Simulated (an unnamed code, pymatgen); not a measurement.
## Powder pattern of AlCr

```cif
data_sample
_cell_length_a 2.67607
_cell_length_b 2.67607
_cell_length_c 12.89398
_cell_angle_alpha 90.0000
_cell_angle_beta 90.0000
_cell_angle_gamma 120.0000
_space_group_name_H-M_alt 'R-3m'
_space_group_IT_number 166
loop_
_space_group_symop_operation_xyz
  'x,y,z'
  '-x,-y,-z'
  '-y,x-y,z'
  'y,-x+y,-z'
  '-x+y,-x,z'
  'x-y,x,-z'
  'y,x,-z'
  '-y,-x,z'
  'x-y,-y,-z'
  '-x+y,y,z'
  '-x,-x+y,-z'
  'x,x-y,z'
  'x+666667/1000000,y+333333/1000000,z+333333/1000000'
  '-x+666667/1000000,-y+333333/1000000,-z+333333/1000000'
  '-y+666667/1000000,x-y+333333/1000000,z+333333/1000000'
  'y+666667/1000000,-x+y+333333/1000000,-z+333333/1000000'
  '-x+y+666667/1000000,-x+333333/1000000,z+333333/1000000'
  'x-y+666667/1000000,x+333333/1000000,-z+333333/1000000'
  'y+666667/1000000,x+333333/1000000,-z+333333/1000000'
  '-y+666667/1000000,-x+333333/1000000,z+333333/1000000'
  'x-y+666667/1000000,-y+333333/1000000,-z+333333/1000000'
  '-x+y+666667/1000000,y+333333/1000000,z+333333/1000000'
  '-x+666667/1000000,-x+y+333333/1000000,-z+333333/1000000'
  'x+666667/1000000,x-y+333333/1000000,z+333333/1000000'
  'x+333333/1000000,y+666667/1000000,z+666667/1000000'
  '-x+333333/1000000,-y+666667/1000000,-z+666667/1000000'
  '-y+333333/1000000,x-y+666667/1000000,z+666667/1000000'
  'y+333333/1000000,-x+y+666667/1000000,-z+666667/1000000'
  '-x+y+333333/1000000,-x+666667/1000000,z+666667/1000000'
  'x-y+333333/1000000,x+666667/1000000,-z+666667/1000000'
  'y+333333/1000000,x+666667/1000000,-z+666667/1000000'
  '-y+333333/1000000,-x+666667/1000000,z+666667/1000000'
  'x-y+333333/1000000,-y+666667/1000000,-z+666667/1000000'
  '-x+y+333333/1000000,y+666667/1000000,z+666667/1000000'
  '-x+333333/1000000,-x+y+666667/1000000,-z+666667/1000000'
  'x+333333/1000000,x-y+666667/1000000,z+666667/1000000'
loop_
_atom_site_label
_atom_site_type_symbol
_atom_site_fract_x
_atom_site_fract_y
_atom_site_fract_z
_atom_site_occupancy
  Cr1 Cr 0.000000 0.000000 0.000000 1
  Al1 Al 0.666667 0.333333 0.833333 1
```

The structure is made up (other elements in a known structure type) and was relaxed with DFT (PBE) in that symmetry; it need not be stable.

Predict the lines for Co Kα (mean) X-rays, λ = 1.79026 Å, 5° to 90° (lines of intensity 0.1 or more), with no thermal factor.

```
2θ (°)   d (Å)      I  hkl
24.042  4.2980   24.7  003
46.212  2.2810   12.6  101
48.465  2.1809  100.0  012
49.232  2.1490   31.8  006
56.810  1.8817   60.8  104
62.570  1.7237    4.4  015
76.742  1.4420    2.1  107
77.335  1.4327    0.7  009
83.978  1.3380   19.3  110
85.139  1.3232   18.7  018
88.960  1.2776    2.8  113
```

The strongest lines are 012 at 48.47°, 104 at 56.81° and 006 at 49.23°. These are simulated lines (pymatgen; kinematic powder X-ray diffraction, neutral independent atoms without anomalous dispersion, Lorentz-polarisation factor of an unpolarised beam without monochromator). In this Laue class inequivalent planes fall at the same angle; a line is named by one strong member, which may differ between radiations.

Intensity goes as |F|² × multiplicity × Lorentz-polarisation factor, with F = Σ f exp(−B s²) × Σ exp 2πi(hx + ky + lz) over the elements, s = sin θ/λ (f in electrons):

| hkl | s (Å⁻¹) | Cr: f·T × phase sum | Al: f·T × phase sum | abs F | m | LP | I |
| --- | --- | --- | --- | --- | --- | --- | --- |
| 012 | 0.229 | 17.23 × (3.00) | 8.72 × (3.00) | 77.9 | 6 | 9.4 | 100.0 |
| 101 | 0.219 | 17.59 × (3.00) | 8.86 × (-3.00) | 26.2 | 6 | 10.4 | 12.6 |
| 015 | 0.290 | 15.23 × (3.00) | 7.96 × (-3.00) | 21.8 | 6 | 5.3 | 4.4 |

For 012, |F| is 100 % of what all atoms in phase would give; for 015 it is 31 %.

Measured cost of the runs behind these results (AlCr), all on 4 threads of Arm Neoverse V2, shared host:

| program | run | level | atoms | k-mesh | cutoff | wall time |
| --- | --- | --- | --- | --- | --- | --- |
| pymatgen | X-ray powder pattern | – | – | – | – | 1.2 s |
| unnamed code | cell relaxation | PBE, spin-polarised | 2 | 11×11×11 | 420 eV | 12 s |

[Logs are printed without paths, hosts, clocks, repeated set-up lines and the standing remarks that a program may print on its own settings, such as how far it seeks lower states.]

[A formula made up here can match a known compound.]
